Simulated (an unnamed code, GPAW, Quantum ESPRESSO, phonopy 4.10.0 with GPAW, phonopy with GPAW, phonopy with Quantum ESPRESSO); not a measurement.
# CaI2 (P-3m1): modes at Γ in several programs, part 2 of 3

Is this structure of CaI2 (P-3m1) stable at the zone centre, and do the programs agree?

unnamed code; DFT LDA, scalar-relativistic, plane waves, PAW (first level; the others are named where they enter).

So far. Step 2 (A probe with smearing): A gap of 3.8 eV opens on this mesh, so the crystal is taken as an insulator. Step 4 (Tight relaxation): Little changed from the start: no atom moved by 0.005 Å and no cell edge by 0.1 %.

### 5. Linear response in the unnamed code

Linear response needs no supercell and no finite shift, so it serves as the reference. The response to a field is asked too, for the Born charges and infrared strengths.

The input, input.yaml:

```yaml
crystal:
  lattice:
    - [4.3461205898, 0.0, 0.0]
    - [-2.1730602949, 3.7638508387, 0.0]
    - [0.0, 0.0, 30.4]
  atoms:
    - { symbol: Ca, position: [0.0, 0.0, 0.3289473684] }
    - { symbol: I, position: [0.3333333333, 0.6666666667, 0.3866146055] }
    - { symbol: I, position: [0.6666666667, 0.3333333333, 0.2712801314] }
  periodic: [true, true, false]
kpoints:
  mp_grid: { grid: [6, 6, 1] }
hamiltonian:
  xc: lda
scf:
  occupations: { method: fixed }
output:
  eigenvalues: true
phonons:
  method: dfpt
  dielectric: true
```

Run with:

```sh
$ dft run input.yaml --threads 2 --pin off --max-ram 5120MiB --backend cpu --events-out ev --progress --plain --runs-dir out
```

Numbers of over 12 decimals in the logs are rounded to 6 here.

The log of the run:

```text
Warning: phonons.dielectric: true without phonons.rigid_motions: the static dielectric tensor ε⁰ will be withheld (ε∞, Z* and the rows of modes are given); for a crystal or a slab, whose only rigid motions are the translations, set phonons.rigid_motions: translations
Warning: crystal.symmetry: narrowed to the stabiliser of the run's FFT grids — unitary ops 12 → 6. A phonons.method: dfpt run fills in the rows of the dynamical matrix that it does not solve by its symmetry operations, which is exact only for operations that map its FFT grids onto themselves: filled in by any other, the frequencies could depend on the order in which like atoms are typed, or, by more than the grids' own error, on where the crystal sits among the grids' points. Excluded: 6 operations. The run can therefore solve more perturbations, solve them on more k-points, or both, and cost more. [rest of the remark cut]
[...]
Crystal: 3 atoms, lattice volume = 497.288 Å³
Basis set: ecut = 420 eV, 9779 PW (Γ), exchange–correlation on 60×60×432 points (8 copies of the dense FFT grid, shifted against one another)
Bands: 27, of which v1, the nominal top of the filled ones, is band 22 counted from 1 (21 counted from 0)
Symmetry: 12 space group operations
k-points: 13 of 36 (irreducible under 2 space group operations, time reversal used)
[...]
SCF iter   1: F=—  HF=-16489.149580 eV  |F-HF|=—  |Δ(HF+E_count)|=         —  Δρ=2.06e-3  dr2=1.10e-2  ethr=1.77e-3  ⟨swp⟩=11.8  Hψ=2443  notcnv=0  defer=33
[...]
SCF iter   9: F=-16489.148485 eV  HF=-16489.148485 eV  |F-HF|=9.46e-11  |Δ(HF+E_count)|=   2.55e-9  Δρ=3.08e-8  dr2=6.34e-12  ethr=1.00e-12  ⟨swp⟩=29.8  Hψ=4403  notcnv=0
SCF 1 converged in 9 iterations: F = -16489.148485 eV  dr2 = 6.34e-12
[...]
DFPT response loops at Γ: preconditioner auto → none (the input reference at scf.mixing.eps_inf says where Resta's filter doesn't serve); β = 0.50; Broyden in place of MSR1
── the response to a field inside a basis, on 6×6×1 k-points: an SCF that follows is theirs, and a resumed run solves both again ──
Bands: 23, of which v1, the nominal top of the filled ones, is band 22 counted from 1 (21 counted from 0)
k-points: 12 of 36 (irreducible under 2 space group operations, time reversal used)
[...]
Eigensolver: Dense (12 Hₖ)
SCF iter   1: F=—  HF=-16489.142607 eV  |F-HF|=—  |Δ(HF+E_count)|=         —  Δρ=3.23e-5  dr2=1.57e-6  ethr=1.00e-1
[...]
SCF iter   3: F=-16489.142609 eV  HF=-16489.142609 eV  |F-HF|=6.29e-8  |Δ(HF+E_count)|=   4.93e-7  Δρ=2.39e-6  dr2=8.53e-8  ethr=8.47e-10
SCF 1 converged in 3 iterations: F = -16489.142609 eV  dr2 = 8.53e-8
[...]
SCF converged after 9 iterations
Free energy (F): -16489.148485 eV
[...]
Internal energy: -16489.148485 eV  (E = F + TS)
E sigma→0 (E₀):  -16489.148485 eV
Fermi energy:    -6.735801 eV
[...]
--- Band table (eV; the first three rows and the last of 13) ---
  k-point 0: bands = [... 18 lower, -7.4782, -7.2937, -6.7358, -6.7358, -2.3264, -2.2470, -2.2470, -1.8818, ... 1 higher]
  k-point 1: bands = [... 18 lower, -7.5085, -7.4662, -7.1039, -6.9391, -2.5679, -1.9365, -1.9250, -1.5079, ... 1 higher]
  k-point 2: bands = [... 18 lower, -8.0430, -7.5608, -7.3102, -7.2945, -3.0161, -1.5360, -1.3868, -1.0017, ... 1 higher]
  k-point 12: bands = [... 18 lower, -8.0054, -7.8022, -7.7122, -7.4865, -2.6447, -1.7023, -1.2271, -0.8783, ... 1 higher]
--- Phonons (Γ-DFPT): 6 representative perturbations + reference, on 13 of 36 k-points (Σ response iterations 27) ---
  ASR residual: 1.144e-4 → 0.000e0 eV/Å²; symmetrization residual: 5.327e-5 eV/Å²
  The last average, over the group as it would stand without the narrowing to the FFT grids, took up to 8.547e-6 eV/Å² of the zone centre's force constants
  ASR residual per site (eV/Å²): 1.14e-4 2.89e-5 3.45e-5
  Γ frequencies (cm⁻¹): 0.00 0.00 0.00 71.47 71.47 92.07 166.95 166.95 234.79
  ε∞ (high-frequency dielectric tensor):
        1.706926    -0.000000     0.000000
       -0.000000     1.706926    -0.000000
        0.000000    -0.000000     1.170254
  α∞ (the layer's polarisability for a field applied outside it; Å, Gaussian; ε∞ is over the cell's 30.400 Å):
        1.710164    -0.000000     0.000000
       -0.000000     1.710164    -0.000000
        0.000000    -0.000000     0.411871
  ε⁰ (static dielectric tensor): not given — the deck does not say what the cell's rigid motions are, and on a molecule in a box or a wire the rigid rotations would enter the sum over the modes at Γ. For a crystal or a slab, whose only rigid motions are the translations, set phonons.rigid_motions: translations.
  Born effective charges Z* (e; rows j = field, columns β = displacement):
    site 0:
         2.41874   -0.00000    0.00000
        -0.00000    2.41874   -0.00000
         0.00000   -0.00000    0.41203
    site 1:
        -1.20937   -0.00000   -0.00000
         0.00000   -1.20937    0.00000
        -0.00000    0.00000   -0.20602
    site 2:
        -1.20937    0.00000   -0.00000
         0.00000   -1.20937    0.00000
        -0.00000    0.00000   -0.20602
  Z* charge neutrality: 7.576e-3 e pre-enforcement
  solved inside a basis spanned on kpoints, on 6×6×1 k-points, its susceptibility summed on 10×10×1: ε∞ is read to err by 2.5e-3, Z* by 2.1e-2 e (field_mesh: kpoints solves on kpoints); Z* is corrected for what the basis lacks
  optical modes at Γ without the LO–TO term, one row a degenerate level:
      ω (cm⁻¹)  modes    IR ((D/Å)²/amu)
         71.47      2             0.0000
         92.07      1             0.0000
        166.95      2             7.7990
        234.79      1             0.1132
```

Run time: 2.2 min. Hardware: 2 threads of Intel Xeon 6975P-C (Granite Rapids), shared host; peak memory 1.5 GiB.

Worked out from the results:

* sum-rule residual before enforcement: 1.14e-4 eV/Å²
* miss of the charge sum rule: 0.007576 e
* estimated error of the dielectric tensor: 0.002547
* estimated error of the Born charges: 0.02149 e
* highest optical zone-centre mode (no LO-TO term): 234.8 cm⁻¹
* lowest optical zone-centre mode: 71.47 cm⁻¹
* mean high-frequency dielectric constant: 1.528
* largest Born charge in size (third of the trace): 1.750 e

No LO-TO term; unit eigenvectors of the mass-weighted matrix. The modes at Γ (shares of kinetic energy by element, %):

| mode | frequency (cm⁻¹) | Ca % | I % |
| --- | --- | --- | --- |
| 1 | 0.0 | 14 | 86 |
| 2 | 0.0 | 14 | 86 |
| 3 | 0.0 | 14 | 86 |
| 4 | 71.5 | 0 | 100 |
| 5 | 71.5 | 0 | 100 |
| 6 | 92.1 | 0 | 100 |
| 7 | 166.9 | 86 | 14 |
| 8 | 166.9 | 86 | 14 |
| 9 | 234.8 | 86 | 14 |

Displacements in mode 4 (71.5 cm⁻¹), the largest set to 1:
```
Ca1  0.00  0.00  0.00
I2  -0.03 -1.00  0.00
I3   0.03  1.00  0.00
```

Displacements in mode 9 (234.8 cm⁻¹), the largest set to 1:
```
Ca1  0.00  0.00  1.00
I2   0.00  0.00 -0.16
I3   0.00  0.00 -0.16
```

Transverse modes. Lines of the infrared spectrum (strongest = 100):

| position (cm⁻¹) | label | IR intensity ((D/Å)²/amu), degenerate modes summed, relative |
| --- | --- | --- |
| 72 | Eg | 0.0 |
| 92 | A1g | 0.0 |
| 167 | Eu | 100 |
| 235 | A2u | 1.5 |

The lowest optical mode at Γ lies at 71 cm⁻¹.

### 6. Relaxing the cell, GPAW LDA

A level has its own equilibrium cell, which is sought here; levels that aren't relaxed below take the first one's cell. Plane waves don't move with the atoms and converge with the cutoff; the PAW setups add fixed atomic parts.

This step: DFT LDA, scalar-relativistic, plane waves, GPAW PAW setups (GPAW 26.7.0).

The input, relax.py:

```python
import os
import numpy as np
from ase.io import read, write
from gpaw import GPAW, PW, FermiDirac
from ase.constraints import FixSymmetry
from ase.optimize import BFGS
from ase.filters import FrechetCellFilter

def calculator(label):
    return GPAW(mode=PW(500), xc='LDA', kpts={'size': (6, 6, 1), 'gamma': True}, occupations=FermiDirac(0.01),
                convergence={'forces': 1e-4, 'density': 1e-7}, maxiter=200, txt=label + '.txt')

atoms = read('POSCAR')
atoms.set_constraint(FixSymmetry(atoms, symprec=1e-3))
atoms.calc = calculator('relax')
opt = BFGS(FrechetCellFilter(atoms, mask=[1, 1, 0, 0, 0, 1]), trajectory='relax.traj')
if not opt.run(fmax=0.002, steps=80):
    raise RuntimeError('relaxation not converged')
print('cell', atoms.cell.cellpar().round(4), 'volume per atom', round(atoms.get_volume() / len(atoms), 4))
```

The input, POSCAR:

```
Ca I 
 1.0000000000000000
     4.3461205898066986   -0.0000000000288644   -0.0000000000000000
    -2.1730602948783520    3.7638508386976408    0.0000000000000000
    -0.0000000000000000    0.0000000000000000   30.3999999999999986
 Ca  I  
   1   2
Direct
  0.0000000000000000 -0.0000000000000000  0.3289473684333334
  0.3333333333333332  0.6666666666666664  0.3866146054706422
  0.6666666666666665  0.3333333333333332  0.2712801313960245
```

Run with:

```sh
$ mpirun -n 2 gpaw python relax.py
```

The log of the run:

```text
[clock times left out]
Step          Energy          fmax
BFGS:    0      -11.159047        0.030660
BFGS:    1      -11.159100        0.027293
BFGS:    2      -11.159351        0.001073
cell [  4.3521   4.3521  30.4     90.      90.     120.    ] volume per atom 166.2164
cell [  4.3521   4.3521  30.4     90.      90.     120.    ] volume per atom 166.2164
```

Relaxation path:

```
step  energy less that of the first step (eV)  largest force (eV/Å)  volume (Å³)
   1                                   0.0000                0.0281       497.29
   2                                  -0.0001                0.0252       497.43
   3                                  -0.0003                0.0011       498.65
```

```
cell as run  before  after  change
      a (Å)   4.346  4.352  +0.1 %
      b (Å)   4.346  4.352  +0.1 %
```

The relaxed structure:

```cif
data_structure
_symmetry_space_group_name_H-M 'P 1'
_symmetry_Int_Tables_number 1
_cell_length_a 4.3521
_cell_length_b 4.3521
_cell_length_c 30.4000
_cell_angle_alpha 90.000
_cell_angle_beta 90.000
_cell_angle_gamma 120.000
_cell_volume 498.65
loop_
_atom_site_label
_atom_site_type_symbol
_atom_site_fract_x
_atom_site_fract_y
_atom_site_fract_z
_atom_site_occupancy
Ca1 Ca 0.00000 0.00000 0.32895 1
I2 I 0.33333 0.66667 0.38674 1
I3 I 0.66667 0.33333 0.27116 1
```

Worked out from the results:

```yaml
area_per_atom: 5.468 Å²
```

The free energy falls by 0.1 meV an atom, and the optimiser's largest gradient, the cell's included, ends at 0.001 eV/Å.

### 7. Displaced cells, GPAW LDA (own cell)

At the zone centre all cells move alike, so single atoms of the unit cell are moved, by 0.01 Å along the few directions that symmetry leaves unlike. In this tall cell the chosen directions point almost along c, so the in-plane shifts are only some thousandths of an Å and the in-plane and shear modes carry more noise.

The input, forces.py:

```python
import os
import numpy as np
from ase.io import read, write
from gpaw import GPAW, PW, FermiDirac
from glob import glob
from ase.parallel import parprint, world

def calculator(label):
    return GPAW(mode=PW(500), xc='LDA', kpts={'size': (6, 6, 1), 'gamma': True}, occupations=FermiDirac(0.01),
                convergence={'forces': 1e-4, 'density': 1e-7}, maxiter=200, txt=label + '.txt')

forces = []
for name in sorted(glob('POSCAR-*')):
    atoms = read(name, format='vasp')
    atoms.calc = calculator(name.replace('POSCAR', 'disp'))
    forces.append(atoms.get_forces())
    parprint(name, 'energy', round(atoms.get_potential_energy(), 6), 'eV  largest force', round(float(abs(forces[-1]).max()), 5), 'eV/A', flush=True)
if world.rank == 0:
    np.save('forces.npy', np.array(forces))
```

The input, POSCAR:

```
Ca I 
 1.0000000000000000
     4.3520656181655388    0.0000000000000000    0.0000000000000000
    -2.1760328090827694    3.7689993842681830    0.0000000000000000
     0.0000000000000000    0.0000000000000000   30.3999999999999950
 Ca  I  
   1   2
Direct
  0.0000000000000000  0.0000000000000000  0.3289474000000000
  0.3333333333333334  0.6666666666666667  0.3867392500000000
  0.6666666666666667  0.3333333333333334  0.2711555500000000
```

The input, displace.py:

```python
import phonopy
from phonopy.interface.calculator import read_crystal_structure, write_supercells_with_displacements

cell, info = read_crystal_structure('POSCAR', interface_mode='vasp')
ph = phonopy.Phonopy(cell, supercell_matrix=[1, 1, 1], primitive_matrix='P')
ph.generate_displacements(distance=0.01)
write_supercells_with_displacements('vasp', ph.supercell, ph.supercells_with_displacements)
ph.save('phonopy_disp.yaml')
print(len(ph.supercells_with_displacements), 'displaced supercells of', len(ph.supercell), 'atoms')
```

Run with:

```sh
$ python displace.py
$ mpirun -n 2 gpaw python forces.py
```

The log of the run:

```text
POSCAR-001 energy -11.159007 eV  largest force 0.06878 eV/A
POSCAR-002 energy -11.159177 eV  largest force 0.03571 eV/A
POSCAR-003 energy -11.159156 eV  largest force 0.03806 eV/A
```

The largest force components lie between 0.036 and 0.069 eV/Å.

### 8. From forces to phonons, GPAW LDA (own cell)

Forces over shifts give the constants, symmetry fills in the rest, and the drift of the forces is removed so that the acoustic modes vanish at Γ.

The input, phonons.py:

```python
import numpy as np
import phonopy

ph = phonopy.load('phonopy_disp.yaml', produce_fc=False, is_nac=False)
f = np.load('forces.npy')
ph.forces = f - f.mean(axis=1, keepdims=True)
ph.produce_force_constants()
ph.symmetrize_force_constants()
ph.run_qpoints([[0, 0, 0]])
print('THz', np.round(ph.qpoints.frequencies[0], 3))
ph.set_irreps([0, 0, 0], degeneracy_tolerance=0.05)
ph.show_irreps()
```

Run with:

```sh
$ python phonons.py
```

The log of the run:

```text
THz [-0.     0.     0.     2.143  2.143  2.766  5.016  5.016  7.006]

-------------------------------
  Irreducible representations
-------------------------------
q-point: [0. 0. 0.]
Point group: -3m
Point group at q-point: -3m

Original rotation matrices:

     1         2         3         4         5         6
 --------  --------  --------  --------  --------  --------
  1  0  0  -1  0  0   0 -1  0   0  1  0  -1  1  0   1 -1  0
  0  1  0   0 -1  0   1 -1  0  -1  1  0  -1  0  0   1  0  0
  0  0  1   0  0 -1   0  0  1   0  0 -1   0  0  1   0  0 -1

     7         8         9        10        11        12
 --------  --------  --------  --------  --------  --------
  0  1  0   0 -1  0   1 -1  0  -1  1  0  -1  0  0   1  0  0
  1  0  0  -1  0  0   0 -1  0   0  1  0  -1  1  0   1 -1  0
  0  0 -1   0  0  1   0  0 -1   0  0  1   0  0 -1   0  0  1

Transformation matrix:

 1.000  0.000  0.000
 0.000  1.000  0.000
 0.000  0.000  1.000

Rotation matrices after transformation matrix:

     E         i        C3        S6        C3        S6
 --------  --------  --------  --------  --------  --------
  1  0  0  -1  0  0   0 -1  0   0  1  0  -1  1  0   1 -1  0
  0  1  0   0 -1  0   1 -1  0  -1  1  0  -1  0  0   1  0  0
  0  0  1   0  0 -1   0  0  1   0  0 -1   0  0  1   0  0 -1

    C2'       sgd       C2'       sgd       C2'       sgd
 --------  --------  --------  --------  --------  --------
  0  1  0   0 -1  0   1 -1  0  -1  1  0  -1  0  0   1  0  0
  1  0  0  -1  0  0   0 -1  0   0  1  0  -1  1  0   1 -1  0
  0  0 -1   0  0  1   0  0 -1   0  0  1   0  0 -1   0  0  1

Character table:

  1 (  -0.000): Not found. Try adjusting tolerance value in IRREPS.
    ( 3,   0.0) ( 3, 180.0) ( 0,   0.0) ( 0,   0.0) ( 0,   0.0) ( 0,   0.0)
    ( 1, 180.0) ( 1,   0.0) ( 1, 180.0) ( 1,   0.0) ( 1, 180.0) ( 1,   0.0)

  4 (   2.143): Eg
    ( 2,   0.0) ( 2,   0.0) ( 1, 180.0) ( 1, 180.0) ( 1, 180.0) ( 1, 180.0)
    ( 0,   0.0) ( 0,   0.0) ( 0,   0.0) ( 0,   0.0) ( 0,   0.0) ( 0,   0.0)

  6 (   2.766): A1g
    ( 1,   0.0) ( 1,   0.0) ( 1,   0.0) ( 1,   0.0) ( 1,   0.0) ( 1,   0.0)
    ( 1,   0.0) ( 1,   0.0) ( 1,   0.0) ( 1,   0.0) ( 1,   0.0) ( 1,   0.0)

  7 (   5.016): Eu
    ( 2,   0.0) ( 2, 180.0) ( 1, 180.0) ( 1,   0.0) ( 1, 180.0) ( 1,   0.0)
    ( 0,   0.0) ( 0,   0.0) ( 0,   0.0) ( 0,   0.0) ( 0,   0.0) ( 0,   0.0)

  9 (   7.006): A2u
    ( 1,   0.0) ( 1, 180.0) ( 1,   0.0) ( 1, 180.0) ( 1,   0.0) ( 1, 180.0)
    ( 1, 180.0) ( 1,   0.0) ( 1, 180.0) ( 1,   0.0) ( 1, 180.0) ( 1,   0.0)
```

Numbers from this step:

```
highest optical zone-centre mode (no LO-TO term) : 233.7 cm⁻¹
lowest optical zone-centre mode                  : 71.49 cm⁻¹
```

No LO-TO term; unit eigenvectors of the mass-weighted matrix. Modes at Γ, with each element's share of the kinetic energy:

```
mode  frequency (cm⁻¹)  Ca %  I %
   1               0.0    14   86
   2               0.0    14   86
   3               0.0    14   86
   4              71.5     0  100
   5              71.5     0  100
   6              92.3     0  100
   7             167.3    86   14
   8             167.3    86   14
   9             233.7    86   14
```

The highest optical mode goes from 234.8 cm⁻¹ in the first level to 233.7 cm⁻¹, in a cell 0.3 % larger.

### 9. The two compared: unnamed-code LDA and GPAW LDA 500 (own cell)

Modes are matched by rank at each shared wavevector, so modes of unlike symmetry can be paired where their order differs.

Numbers from this step:

| Property | Result |
| --- | --- |
| root-mean-square difference | 0.5 cm⁻¹ |
| largest difference | 1.09 cm⁻¹ |

Mode numbers are those of the first run; the acoustic modes at Γ are left out. Frequencies side by side, by row:

```csv
q (reciprocal lattice),mode,unnamed-code LDA (cm⁻¹),GPAW LDA 500 (own cell) (cm⁻¹)
0 0 0,4,71.47,71.49
0 0 0,5,71.47,71.49
0 0 0,6,92.07,92.27
0 0 0,7,166.9,167.3
0 0 0,8,166.9,167.3
0 0 0,9,234.8,233.7
```

The largest difference on the solved modes is 1.09 cm⁻¹, 0.46 % of the first level's highest frequency.

### 10. Atoms to rest in the given cell, Quantum ESPRESSO LDA

The cell is kept, and the atoms are brought to rest at this level, so that the force constants belong to its own geometry. Plane waves with GBRV ultrasoft potentials: the basis doesn't move with the atoms and converges with the cutoff.

This step: DFT LDA, plane waves, GBRV ultrasoft pseudopotentials (Quantum ESPRESSO 7.5).

The input, relax.py:

```python
import os
import numpy as np
from ase.io import read, write
from ase.calculators.espresso import Espresso, EspressoProfile
from ase.constraints import FixSymmetry
from ase.optimize import BFGS

def calculator(label):
    return Espresso(profile=EspressoProfile(command='mpirun -n 2 pw.x -nk 2', pseudo_dir=os.path.abspath('pseudo')), directory=label,
                    pseudopotentials={'Ca': 'Ca.upf', 'I': 'I.upf'}, kpts=(6, 6, 1),
                    input_data=dict(ecutwfc=40.0, ecutrho=240.0, occupations='smearing', smearing='gaussian', degauss=0.002, conv_thr=1e-10,
                                    mixing_beta=0.7, electron_maxstep=200, tprnfor=True, tstress=False))

atoms = read('POSCAR')
atoms.set_constraint(FixSymmetry(atoms, symprec=1e-3))
atoms.calc = calculator('relax')
opt = BFGS(atoms, trajectory='relax.traj')
if not opt.run(fmax=0.002, steps=80):
    raise RuntimeError('relaxation not converged')
print('cell', atoms.cell.cellpar().round(4), 'volume per atom', round(atoms.get_volume() / len(atoms), 4))
```

The input, POSCAR:

```
Ca I 
 1.0000000000000000
     4.3461205898066986   -0.0000000000288644   -0.0000000000000000
    -2.1730602948783520    3.7638508386976408    0.0000000000000000
    -0.0000000000000000    0.0000000000000000   30.3999999999999986
 Ca  I  
   1   2
Direct
  0.0000000000000000 -0.0000000000000000  0.3289473684333334
  0.3333333333333332  0.6666666666666664  0.3866146054706422
  0.6666666666666665  0.3333333333333332  0.2712801313960245
```

Run with:

```sh
$ python relax.py
```

The log of the run:

```text
[clock times left out]
Step          Energy          fmax
BFGS:    0    -2784.389896        0.002643
BFGS:    1    -2784.389896        0.002494
BFGS:    2    -2784.389898        0.000001
cell [  4.3461   4.3461  30.4     90.      90.     120.    ] volume per atom 165.7626
```

No atom moved by 0.005 Å in the relaxation.

Numbers from this step:

- area per atom: 5.453 Å²

The free energy falls by 0.0 meV an atom, and the optimiser's largest gradient ends at 1.0e-6 eV/Å.

(Continued in part 3 of 3.)

[Host names and launcher messages were left out of these logs when they were recorded.]

[Logs are printed without paths, hosts, clocks, repeated set-up lines and the standing remarks that a program may print on its own settings, such as how far it seeks lower states.]

[Hosts, paths, dates, database ids (printed as entryN), source tags and the programs' standing remarks are cut or masked in the printed files.]
